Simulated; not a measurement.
Planning a GW calculation on BN (honeycomb monolayer).

The cell holds 2 atoms: 1 B and 1 N. Its edges and angles: a = 2.511 Å, b = 2.511 Å, c = 23.200 Å, α = 90.0°, β = 90.0°, γ = 120.0°. Vacuum lies along c.

```
B N
1.0
     2.51136    0.00000    0.00000
    -1.25568    2.17490    0.00000
     0.00000    0.00000   23.20000
B N
1 1
Direct
  0.33333 0.66667 0.50000
  0.66667 0.33333 0.50000
```

The structure was relaxed with PBE. The runs that relaxed it are not among those shown. PAW set soft_1, made with PBE.

Runs so far (start PBE, default PAW files, 12×12×1 mesh). Times are wall times on 1 × NVIDIA H100 80GB HBM3 (shared by 6 runs) with 3 threads of AMD EPYC 7R13 (Zen 3), shared host, good to a factor of about two.

```
bands summed  cutoff (eV)  gap on the mesh (eV)  time
          58           33                 6.097  24 s
         158           66                 6.308  30 s
         335          110                 6.579  36 s
```

Question: What should the next rung give, with 613 bands and screening to 165 eV, and where is the limit?

The error falls about as one over the bands when the cutoff rises with them. A line through the two highest rungs given predicts 6.689 eV; the run gave 6.758 eV, a miss of 0.069 eV, so the law fails here: the steps don't follow it yet. The two highest rungs put the limit near 6.972 eV, the pair below near 6.821 eV; neither can be trusted until a further rung is run.

Gaps are over the mesh's points; an edge off the mesh would be missed. Limits: not at the basis limit; coarse mesh for a sheet.

[Paths, hosts, dates, memory and timing lines, banners, echoed tables and standing remarks are left out of the program output.]

[Logs are printed without paths, hosts, clocks, repeated set-up lines and the standing remarks that a program may print on its own settings, such as how far it seeks lower states.]

[Runs of the session that timed out or met a known fault of the program may be left out.]

[Cells called generated may have been cut or substituted from an entry of the Crystallography Open Database or the Materials Project.]

[Hosts, paths, dates, database ids (printed as entryN), source tags and the programs' standing remarks are cut or masked in the printed files.]
